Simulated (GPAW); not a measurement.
# F K ELNES/XANES of CsMgF3 (Pm-3m) from DFT, part 2 of 3

Aim: the near-edge shape at the F K edge of CsMgF3 (Pm-3m), and what the core hole does to it.

GPAW 26.7.0; X-ray absorption from dipole matrix elements to empty bands, plane-wave PAW LDA.

So far. Step 2 (Ground state of the crystal): The mesh shows a gap of 6.37 eV, so the hole is first treated in a charged cell, without the excited electron. Step 3 (Spectrum without a core hole, F atom 3): Main maxima below 24 eV (height): 2.8 eV (1.37), 5.2 eV (2.87), 8.6 eV (1.62), 13.8 eV (0.87) and 19.2 eV (0.88). A K edge sees empty p states on the absorber.

## 5. Spectrum with FCH, F atom 3

The holes are 7.4 Å apart. In GPAW the data set carries the hole's charge, so charge=0 means a charged cell and charge=-1 a neutral one. The excited electron is left out and a uniform background balances the charge. After the field has converged, empty bands are computed with the density fixed and the dipole matrix elements are summed.

xas.py reads:

```python
import numpy as np
from ase import Atoms
from ase.parallel import parprint, paropen
from gpaw import GPAW, PW, FermiDirac, Mixer, MixerDif, setup_paths
from gpaw.test import gen
setup_paths.insert(0, '.')
gen('F', name='fch1s', xcname='LDA', corehole=(1, 0, 1), write_xml=True)
from gpaw.mpi import world
world.barrier()

atoms = Atoms('Cs4Mg4F12',
    cell=[[4.252307, 4.252307, 4.252307],
     [-4.252307, 4.252307, -4.252307],
     [-4.252307, -4.252307, 4.252307]],
    scaled_positions=[[0, 0, 0],
     [0, 0.5, 0.5],
     [0.5, 0, 0.5],
     [0.5, 0.5, 0],
     [0.5, 0, 0],
     [0.5, 0.5, 0.5],
     [0, 0, 0.5],
     [0, 0.5, 0],
     [0.25, 0, 0.75],
     [0.25, 0.5, 0.25],
     [0.75, 0, 0.25],
     [0.75, 0.5, 0.75],
     [0.25, 0.75, 0],
     [0.25, 0.25, 0.5],
     [0.75, 0.75, 0.5],
     [0.75, 0.25, 0],
     [0.5, 0.25, 0.25],
     [0.5, 0.75, 0.75],
     [0, 0.25, 0.75],
     [0, 0.75, 0.25]],
    pbc=True)
atoms.calc = calc = GPAW(legacy_gpaw=True, mode=PW(500), xc='LDA', setups={8: 'fch1s'},
    kpts={'size': (3, 3, 3), 'gamma': True}, occupations=FermiDirac(0.02),
    charge=0, mixer=Mixer(0.1, 5, 50), maxiter=150,
    convergence={'density': 0.0001}, txt='scf.txt')
energy = atoms.get_potential_energy() + calc.get_reference_energy()
ef = calc.get_fermi_level()
out = dict(energy=energy, fermi=ef, forces=atoms.get_forces().tolist())
parprint(f'all-electron energy {energy:.4f} eV, Fermi level {ef:.4f} eV')
ev = np.array([[calc.get_eigenvalues(k, s) for k in range(len(calc.get_ibz_k_points()))] for s in range(calc.get_number_of_spins())])
out['homo'], out['lumo'], out['counts'] = ev[ev < ef].max(), ev[ev > ef].min(), sorted(set((ev < ef).sum((0, 2)).tolist()))
out['filled'] = (ev[:, 0] < ef).sum(1).tolist()

from ase.units import Ha
from gpaw.xas import dipole_matrix_elements
nb = int(calc.get_number_of_electrons() / 2) + 185
top, nb = nb, nb + 8 + nb // 12
nscf = calc.fixed_density(kpts={'size': (3, 3, 3), 'gamma': True}, nbands=nb,
    convergence={'bands': top, 'eigenstates': 1e-5}, maxiter=60, txt='nscf.txt')
cell = atoms.cell.array
ops = [cell.T @ U.T @ np.linalg.inv(cell.T) for U in nscf.wfs.kd.symmetry.op_scc]
filled = [80]  # bands filled in the ground state, by spin
E = np.arange(-6, 34, 0.1)
fwhm = np.interp(E, [4, 25], [0.9, 3.5])
Y, X, zero, highest = 0, 0, 1e9, 1e9
for spin in range(nscf.get_number_of_spins()):
    wfs = nscf.wfs
    A = dipole_matrix_elements(wfs.setups[8])
    eps = np.zeros((wfs.kd.nibzkpts, nb))
    d = np.zeros((3, A.shape[1], wfs.kd.nibzkpts, nb), complex)
    for kpt in wfs.kpt_u:
        if kpt.s == spin and 8 in kpt.P_ani:
            eps[kpt.k] = kpt.eps_n * Ha
            d[:, :, kpt.k] = (kpt.weight * wfs.nspins / 2) ** 0.5 * np.inner(A, kpt.P_ani[8])
    world.sum(eps)
    world.sum(d)
    T = np.einsum('amkn,bmkn->abkn', d, d.conj()).real
    T = sum(np.einsum('ai,ijkn,bj->abkn', R, T, R) for R in ops) / len(ops)
    empty = np.ones_like(eps, bool) & (np.arange(nb) >= filled[spin])
    zero, highest = min(zero, eps[empty].min()), min(highest, eps[:, top - 1].min())
    lines = [(eps, T, empty)] if spin == 0 else lines + [(eps, T, empty)]
for eps, T, empty in lines:
    f = np.einsum('aakn->akn', T).reshape(3, -1)
    x = eps.ravel() - zero
    w = np.interp(x, E, fwhm) / 2.35482
    g = np.exp(-0.5 * ((E[:, None] - x) / w) ** 2) / (w * (2 * np.pi) ** 0.5)
    Y = Y + (f * empty.ravel()) @ g.T
    X = X + (f * ~empty.ravel()) @ g.T
out.update(E=E.round(2).tolist(), xas=Y.tolist(), xes=X.tolist(), zero=zero, valid=highest - zero, nk=len(eps), nb=nb)
for i in range(0, len(E), 10):
    parprint(f'{E[i]:7.2f}', *(f'{v:10.3e}' for v in Y[:, i]))
import json
with paropen('out.json', 'w') as f:
    json.dump(out, f)
```

On the command line:

```sh
$ OMP_NUM_THREADS=1 mpirun -n 4 gpaw python xas.py
```

Numbers of over 12 decimals in the logs are rounded to 6 here.

Output:

```text
Input parameters:
  convergence: {density: 0.0001}
  kpts: {gamma: True,
         size: (3, 3, 3)}
  maxiter: 150
  mixer: {backend: pulay,
          beta: 0.1,
          method: separate,
          nmaxold: 5,
          weight: 50}
  mode: {ecut: 500.0,
         name: pw}
  occupations: {fixmagmom: False,
                name: fermi-dirac,
                width: 0.02}
  setups: {8: fch1s}

Initialize ...

[... PAW data sets ...]

Reference energy: -899930.165742  # eV

Spin-paired calculation

[... convergence settings ...]
Symmetries present (total): 4
  [... symmetry matrices ...]

27 k-points: 3 x 3 x 3 Monkhorst-Pack grid
8 k-points in the irreducible part of the Brillouin zone
       k-points in crystal coordinates                weights
   0:     0.00000000    0.00000000    0.00000000          1/27
   1:     0.00000000    0.33333333    0.00000000          2/27
   2:     0.33333333   -0.33333333    0.33333333          2/27
   3:     0.33333333    0.00000000   -0.33333333          2/27
   4:     0.33333333    0.00000000    0.00000000          8/27
   5:     0.33333333    0.33333333   -0.33333333          4/27
   6:     0.33333333    0.33333333    0.00000000          4/27
   7:     0.33333333    0.33333333    0.33333333          4/27

Wave functions: Plane wave expansion
  Cutoff energy: 500.000 eV
  Number of coefficients (min, max): 7788, 7824
  Pulay-stress correction: 0.000000 eV/Ang^3 (de/decut=0.000000)
  Using FFTW library
  Wavefunction extrapolation:
    Improved wavefunction reuse through dual PAW basis

Occupation numbers: Fermi-Dirac:
  width: 0.0200  # eV

Eigensolver
   Davidson(niter=2)

Densities:
  Coarse grid: 40*40*40 grid
  Fine grid: 80*80*80 grid
  Total Charge: 1.000000

Density mixing:
  Method: separate
  Backend: pulay
  Linear mixing parameter: 0.1
  old densities: 5
  Width of damping distribution: 1.1
  Damping of long wavelength oscillations: 50

[... Hamiltonian set-up ...]
Number of atoms: 20
Number of atomic orbitals: 100
Number of bands in calculation: 100
Number of valence electrons: 160
Bands to converge: occupied

... initialized

Initializing position-dependent things.

Density initialized from atomic densities
Creating initial wave functions:
  100 bands from LCAO basis set

               F         F
                F Cs      F
            F
         F     Mg   F    Mg
             F       Cs
       F    Mg F
        Cs        Cs
                F
         F     Mg

Atomic positions and initial magnetic moments

Positions:
   0 Cs     0.000000    0.000000    0.000000    ( 0.0000,  0.0000,  0.0000)
   1 Cs    -4.252307    0.000000    0.000000    ( 0.0000,  0.0000,  0.0000)
   2 Cs     0.000000    0.000000    4.252307    ( 0.0000,  0.0000,  0.0000)
   3 Cs     0.000000    4.252307    0.000000    ( 0.0000,  0.0000,  0.0000)
   4 Mg     2.126154    2.126154    2.126154    ( 0.0000,  0.0000,  0.0000)
   5 Mg    -2.126154    2.126154    2.126154    ( 0.0000,  0.0000,  0.0000)
   6 Mg    -2.126154   -2.126154    2.126154    ( 0.0000,  0.0000,  0.0000)
[...]
17 F     -4.252307    2.126154    2.126154    ( 0.0000,  0.0000,  0.0000)
  18 F     -4.252307   -2.126154    2.126154    ( 0.0000,  0.0000,  0.0000)
  19 F     -4.252307    2.126154   -2.126154    ( 0.0000,  0.0000,  0.0000)

Unit cell:
           periodic     x           y           z      points  spacing
  1. axis:    yes    4.252307    4.252307    4.252307    40     0.1503
  2. axis:    yes   -4.252307    4.252307   -4.252307    40     0.1503
  3. axis:    yes   -4.252307   -4.252307    4.252307    40     0.1503

  Lengths:   7.365212   7.365212   7.365212
  Angles:  109.471221 109.471221 109.471221

Effective grid spacing dv^(1/3) = 0.1688

iter:   1  -132.337815
iter:   2  -128.551038   -1.10  -1.20
iter:   3  -123.767143   -0.74  -1.28
iter:   4  -123.418068   -1.71  -1.52
iter:   5  -123.388221   -2.03  -1.72
iter:   6  -123.399170c  -1.72  -2.20
iter:   7  -123.297684   -2.96  -2.21
iter:   8  -123.296535   -2.78  -2.67
iter:   9  -123.292000c  -3.45  -2.85
iter:  10  -123.291011c  -4.80  -3.13
iter:  11  -123.291238c  -4.33  -3.44
iter:  12  -123.291254c  -4.15  -3.46
iter:  13  -123.290959c  -4.71  -3.46
iter:  14  -123.290949c  -6.54  -3.79
iter:  15  -123.290962c  -5.36  -3.98
iter:  16  -123.290929c  -5.89  -3.99
iter:  17  -123.290929c  -7.52c -4.63c

Converged after 17 iterations.

Dipole moment: (-0.975802, -0.975802, -0.000000) |e|*Ang

Energy contributions relative to reference atoms: (reference = -899930.165742)

Kinetic:        +55.947218
Potential:      -74.451563
External:        +0.000000
XC:            -107.011011
Entropy (-ST):   -0.000000
Local:           +2.224427
SIC:             +0.000000
--------------------------
Free energy:   -123.290929
Extrapolated:  -123.290929

Showing only first 2 kpts
 Kpt  Band  Eigenvalues  Occupancy
  0    78      1.74116    2.00000
  0    79      1.74118    2.00000
  0    80      7.47329    0.00000
  0    81      9.52428    0.00000

  1    78      1.59686    2.00000
  1    79      1.75339    2.00000
  1    80      8.26457    0.00000
[...]
Fermi level: 3.62269

Gap: 5.720 eV
Transition (v -> c):
  (s=0, k=3, n=79, [0.33, 0.00, -0.33]) -> (s=0, k=0, n=80, [0.00, 0.00, 0.00])
Direct/indirect transitions are different
Direct gap: 5.732 eV
Transition at: (s=0, k=0, n=79, [0.00, 0.00, 0.00])

Forces in eV/Ang:
  0 Cs   -0.37251   -0.37251    0.00000
  1 Cs    0.37249   -0.37249    0.00000
  2 Cs    0.37251    0.37251    0.00000
  3 Cs   -0.37249    0.37249    0.00000
  4 Mg    0.00000    0.00000    2.91223
  5 Mg   -0.00000   -0.00000    0.00000
  6 Mg    0.00000    0.00000   -2.91223
[...]
17 F    -0.47942   -0.00000   -0.27760
 18 F     0.47942    0.00000    0.27760
 19 F    -0.47942   -0.00000    0.27760
Scalar-relativistic atomic LDA calculation for F (Fluorine, Z=9)
Core hole in 1s state (1s occupation: 1.0)
300 radial gridpoints.
|------------------------------------------------|
|------------------------------------------------|
[... the atom generator's iteration count ...]

Energy contributions:
-------------------------
Kinetic:      +73.074518
XC:            -7.529720
Potential:   -138.883139
-------------------------
Total:        -73.338341

state      eigenvalue         ekin         rmax
-----------------------------------------------
1s^1.0 :   -27.508849    38.870947        0.112
2s^2.0 :    -1.877741     5.094802        0.712
2p^5.0 :    -1.212468     4.802793        0.605
-----------------------------------------------
(units: Bohr and Hartree)

Generating PAW setup
Kinetic energy of the core from tauc = 38.910803
Cutoffs:
rc(s)=1.200
rc(p)=1.200
rc(d)=1.200
rc(vbar)=1.080
rc(comp)=1.200
rc(nct)=1.200

Kinetic energy of the core states: 38.870947
Charge: 1.0
Core electrons: 1.0
Valence electrons: 7.0
Pseudo-core charge: 0.000102
Shape function alpha=6.944
Pseudo-electron charge 5.398325
state    eigenvalue         norm
--------------------------------
2s(2) :    -1.877741     1.039630
*s    :    -0.877741
2p(5) :    -1.212468     0.663793
*p    :    -0.212468
*d    :     0.000000
--------------------------------

Diagonalizing with gridspacing h=0.050

state   all-electron     PAW
-------------------------------
2s:      -1.877741    -1.879888
2p:      -1.212468    -1.215269
*d:                   -0.058611
*f:                   -0.013370
-------------------------------
all-electron energy -900053.4567 eV, Fermi level 3.6227 eV
[...]
31.00  2.891e-05  2.891e-05  2.755e-05
  32.00  3.576e-05  3.576e-05  2.926e-05
  33.00  4.237e-05  4.237e-05  2.955e-05
```

Elapsed: 3.2 min, on 4 MPI ranks of Arm Neoverse V2, shared host; peak memory 0.63 GiB; 13 min of CPU time.

The F K spectrum, F atom 3, full core hole (charged cell) (energy from the lowest empty level; intensity scaled to a mean of 1 over the first 20 eV):

| E (eV) | intensity |
| --- | --- |
| -2.0 | 0.00 |
| -1.5 | 0.00 |
| -1.0 | 0.00 |
| -0.5 | 0.00 |
| 0.0 | 0.01 |
| 0.5 | 0.04 |
| 1.0 | 0.12 |
| 1.5 | 0.79 |
| 2.0 | 2.09 |
| 2.5 | 1.75 |
| 3.0 | 1.94 |
| 3.5 | 2.59 |
| 4.0 | 2.19 |
| 4.5 | 1.79 |
| 5.0 | 1.90 |
| 5.5 | 1.65 |
| 6.0 | 1.46 |
| 6.5 | 1.23 |
| 7.0 | 0.80 |
| 7.5 | 0.72 |
| 8.0 | 0.85 |
| 8.5 | 0.87 |
| 9.0 | 0.80 |
| 9.5 | 0.69 |
| 10.0 | 0.59 |
| 10.5 | 0.55 |
| 11.0 | 0.60 |
| 11.5 | 0.64 |
| 12.0 | 0.61 |
| 12.5 | 0.59 |
| 13.0 | 0.62 |
| 13.5 | 0.70 |
| 14.0 | 0.76 |
| 14.5 | 0.79 |
| 15.0 | 0.79 |
| 15.5 | 0.78 |
| 16.0 | 0.78 |
| 16.5 | 0.82 |
| 17.0 | 0.87 |
| 17.5 | 0.93 |
| 18.0 | 0.98 |
| 18.5 | 0.98 |
| 19.0 | 0.94 |
| 19.5 | 0.88 |
| 20.0 | 0.82 |
| 20.5 | 0.78 |
| 21.0 | 0.77 |
| 21.5 | 0.80 |
| 22.0 | 0.87 |
| 22.5 | 0.96 |
| 23.0 | 1.05 |
| 23.5 | 1.14 |
| 24.0 | 1.19 |
| 24.5 | 1.22 |
| 25.0 | 1.20 |
| 25.5 | 1.14 |
| 26.0 | 1.05 |
| 26.5 | 0.95 |
| 27.0 | 0.85 |
| 27.5 | 0.76 |
| 28.0 | 0.70 |
| 28.5 | 0.68 |
| 29.0 | 0.67 |
| 29.5 | 0.69 |
| 30.0 | 0.73 |
| 30.5 | 0.78 |
| 31.0 | 0.84 |
| 31.5 | 0.91 |

Main maxima below 24 eV (height): 2.1 eV (2.15), 3.6 eV (2.59), 5.0 eV (1.90), 8.3 eV (0.88) and 18.3 eV (0.99). 

The hole costs E(hole) − E(ground) = 683.01 eV, and the lowest empty level of the hole cell on the spectrum's mesh lies at 7.47 eV, which puts the zero at 690.49 eV. One term is added: -9.89 eV, since the hole is spin-paired here and a spin-polarised one costs that much less in the free atom (computed apart). The photon energy is then 680.60 eV. The functional and the charged cell's background leave an error in such absolute values: in the free atom LDA prices this hole 4.7 eV below PBE (computed apart), and PBE is itself good to a few eV.

## 6. Spectrum with HCH, F atom 3

The holes are 7.4 Å apart. The data set carries half a charge, which charge=0 leaves uncompensated but for the background. Half a hole is Slater's transition state, a compromise that weakens the attraction. After the field has converged, empty bands are computed with the density fixed and the dipole matrix elements are summed.

Changed against the first core-hole run: core hole from full to half.

xas.py: that of step 5 with these lines changed.

```diff
@@ -6,3 +6,3 @@
 setup_paths.insert(0, '.')
-gen('F', name='fch1s', xcname='LDA', corehole=(1, 0, 1), write_xml=True)
+gen('F', name='hch1s', xcname='LDA', corehole=(1, 0, 0.5), write_xml=True)
 from gpaw.mpi import world
@@ -35,3 +35,3 @@
     pbc=True)
-atoms.calc = calc = GPAW(legacy_gpaw=True, mode=PW(500), xc='LDA', setups={8: 'fch1s'},
+atoms.calc = calc = GPAW(legacy_gpaw=True, mode=PW(500), xc='LDA', setups={8: 'hch1s'},
     kpts={'size': (3, 3, 3), 'gamma': True}, occupations=FermiDirac(0.02),
```

Output:

```text
Input parameters:
  convergence: {density: 0.0001}
  kpts: {gamma: True,
         size: (3, 3, 3)}
  maxiter: 150
  mixer: {backend: pulay,
          beta: 0.1,
          method: separate,
          nmaxold: 5,
          weight: 50}
  mode: {ecut: 500.0,
         name: pw}
  occupations: {fixmagmom: False,
                name: fermi-dirac,
                width: 0.02}
  setups: {8: hch1s}

Initialize ...

[...]
*p    :     0.221090
*d    :     0.000000
--------------------------------

Diagonalizing with gridspacing h=0.050

state   all-electron     PAW
-------------------------------
2s:      -1.456448    -1.458345
2p:      -0.778910    -0.781392
*d:                    0.001853
*f:                    0.033773
-------------------------------
all-electron energy -900404.4587 eV, Fermi level 3.8932 eV
[...]
32.00  3.846e-05  3.846e-05  2.930e-05
  33.00  4.804e-05  4.804e-05  3.063e-05
[key lines of the parts left out:]
Converged after 17 iterations.
Dipole moment: (-0.479978, -0.479978, -0.000000) |e|*Ang
Free energy:   -111.406261
Fermi level: 3.89324
```

Run time: 3.2 min. Hardware: 4 MPI ranks; peak memory 0.63 GiB; 13 min of CPU time.

| E (eV) | first run | this run |
| --- | --- | --- |
| -2.0 | 0.00 | 0.00 |
| -1.0 | 0.00 | 0.00 |
| 0.0 | 0.01 | 0.01 |
| 1.0 | 0.12 | 0.10 |
| 2.0 | 2.09 | 1.21 |
| 3.0 | 1.94 | 1.42 |
| 4.0 | 2.19 | 1.67 |
| 5.0 | 1.90 | 2.44 |
| 6.0 | 1.46 | 1.77 |
| 7.0 | 0.80 | 1.12 |
| 8.0 | 0.85 | 1.18 |
| 9.0 | 0.80 | 1.08 |
| 10.0 | 0.59 | 0.68 |
| 11.0 | 0.60 | 0.66 |
| 12.0 | 0.61 | 0.66 |
| 13.0 | 0.62 | 0.66 |
| 14.0 | 0.76 | 0.76 |
| 15.0 | 0.79 | 0.74 |
| 16.0 | 0.78 | 0.70 |
| 17.0 | 0.87 | 0.76 |
| 18.0 | 0.98 | 0.89 |
| 19.0 | 0.94 | 0.95 |
| 20.0 | 0.82 | 0.86 |
| 21.0 | 0.77 | 0.76 |
| 22.0 | 0.87 | 0.78 |
| 23.0 | 1.05 | 0.92 |
| 24.0 | 1.19 | 1.08 |
| 25.0 | 1.20 | 1.15 |
| 26.0 | 1.05 | 1.06 |
| 27.0 | 0.85 | 0.89 |
| 28.0 | 0.70 | 0.72 |
| 29.0 | 0.67 | 0.65 |
| 30.0 | 0.73 | 0.66 |
| 31.0 | 0.84 | 0.74 |

The scaled spectrum changes by 25 % r.m.s. Another feature, at 5.0 eV (2.44), becomes the highest below 16 eV; the one at 3.6 eV (2.59) is now at 3.6 eV (1.77).

## 7. Reference energy of the cell

The cell and mesh change for the next run, so it gets a reference energy of its own.

scf.py reads:

```python
import numpy as np
from ase import Atoms
from ase.parallel import parprint, paropen
from gpaw import GPAW, PW, FermiDirac, Mixer, MixerDif, setup_paths
from gpaw.test import gen
setup_paths.insert(0, '.')
gen('F', name='nch1s', xcname='LDA', corehole=(1, 0, 0), write_xml=True)
from gpaw.mpi import world
world.barrier()

atoms = Atoms('CsMgF3',
    cell=[[4.252307, 0, 0],
     [0, 4.252307, 0],
     [0, 0, 4.252307]],
    scaled_positions=[[0, 0, 0],
     [0.5, 0.5, 0.5],
     [0.5, 0.5, 0],
     [0.5, 0, 0.5],
     [0, 0.5, 0.5]],
    pbc=True)
atoms.calc = calc = GPAW(legacy_gpaw=True, mode=PW(500), xc='LDA', setups={2: 'nch1s'},
    kpts={'size': (4, 4, 4), 'gamma': True}, occupations=FermiDirac(0.02),
    charge=0, mixer=Mixer(0.1, 5, 50), maxiter=150,
    convergence={'density': 0.0001}, txt='scf.txt')
energy = atoms.get_potential_energy() + calc.get_reference_energy()
ef = calc.get_fermi_level()
out = dict(energy=energy, fermi=ef, forces=atoms.get_forces().tolist())
parprint(f'all-electron energy {energy:.4f} eV, Fermi level {ef:.4f} eV')
ev = np.array([[calc.get_eigenvalues(k, s) for k in range(len(calc.get_ibz_k_points()))] for s in range(calc.get_number_of_spins())])
out['homo'], out['lumo'], out['counts'] = ev[ev < ef].max(), ev[ev > ef].min(), sorted(set((ev < ef).sum((0, 2)).tolist()))
out['filled'] = (ev[:, 0] < ef).sum(1).tolist()
import json
with paropen('out.json', 'w') as f:
    json.dump(out, f)
```

On the command line:

```sh
$ OMP_NUM_THREADS=1 mpirun -n 4 gpaw python scf.py
```

Output:

```text
Input parameters:
  convergence: {density: 0.0001}
  kpts: {gamma: True,
         size: (4, 4, 4)}
  maxiter: 150
  mixer: {backend: pulay,
          beta: 0.1,
          method: separate,
          nmaxold: 5,
          weight: 50}
  mode: {ecut: 500.0,
         name: pw}
  occupations: {fixmagmom: False,
                name: fermi-dirac,
                width: 0.02}
  setups: {2: nch1s}

Initialize ...

[...]
2s(2) :    -1.089490     1.062936
*s    :    -0.089490
2p(5) :    -0.415007     0.777410
*p    :     0.584993
*d    :     0.000000
--------------------------------

Diagonalizing with gridspacing h=0.050

state   all-electron     PAW
-------------------------------
2s:      -1.089490    -1.091166
2p:      -0.415007    -0.417133
*d:                    0.051257
*f:                    0.077758
-------------------------------
all-electron energy -225184.1081 eV, Fermi level 3.9483 eV
[key lines of the parts left out:]
Converged after 15 iterations.
Dipole moment: (-0.000000, 0.000000, 0.000000) |e|*Ang
Free energy:    -25.736466
Fermi level: 3.94830
```

Wall time 6.4 s (4 MPI ranks); peak memory 0.19 GiB.

(Continued in part 3 of 3.)

[Banner, clock and machine lines of the logs are left out without a mark of their own.]

[Logs are printed without paths, hosts, clocks, repeated set-up lines and the standing remarks that a program may print on its own settings, such as how far it seeks lower states.]

[Hosts, paths, dates, database ids (printed as entryN), source tags and the programs' standing remarks are cut or masked in the printed files.]

[Lists of maxima count a maximum above −3 eV only where it reaches 4 % of the highest in the window and stands out from its surroundings by 2 % of it (1.5 % where it reaches 55 %); shoulders and weaker maxima are passed over, and of the rest the first, up to two pre-edge ones and the few strongest are named.]
